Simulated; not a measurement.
Rows from a G0W0 calculation on BAs (honeycomb monolayer) (G0W0 on PBE, plane waves, PAW; 9×9×1 mesh, 1107 empty bands, screening to 165 eV), in eV. Spin-orbit coupling is left out.

```tsv
row	Σx	Σc	Vxc	Z
A	-13.47	0.26	-12.73	0.64
B	-17.08	3.51	-13.08	0.54
C	-7.91	-3.06	-11.07	0.63
D	-3.27	-3.82	-7.16	0.68
```

Q: Which rows are filled states and which are empty ones, and how can one tell?

Filled: A and B. Empty: C and D. The sign of Σc tells: for a filled state bare exchange, which holds its interaction with itself, lies below Vxc (Σx − Vxc is -0.7 eV or lower here) and screening gives part back as a positive Σc. For an empty state Σx lies above Vxc (+3.2 eV or more) and the Coulomb hole leaves Σc negative.

Measured cost: 2.6 min on 1 × NVIDIA H100 80GB HBM3 (shared by up to 6 runs) with 3 threads of AMD EPYC 7R13 (Zen 3), shared host (G0W0, PBE, BAs, 2 atoms, k-mesh 9×9×1, cutoff 420 eV, 1107 empty bands, screening cutoff 165 eV, contour deformation).

[Paths, hosts, dates, memory and timing lines, banners, echoed tables and standing remarks are left out of the program output.]

[Logs are printed without paths, hosts, clocks, repeated set-up lines and the standing remarks that a program may print on its own settings, such as how far it seeks lower states.]

[Runs of the session that timed out or met a known fault of the program may be left out.]

[Cells called generated may have been cut or substituted from an entry of the Crystallography Open Database or the Materials Project.]

[Hosts, paths, dates, database ids (printed as entryN), source tags and the programs' standing remarks are cut or masked in the printed files.]
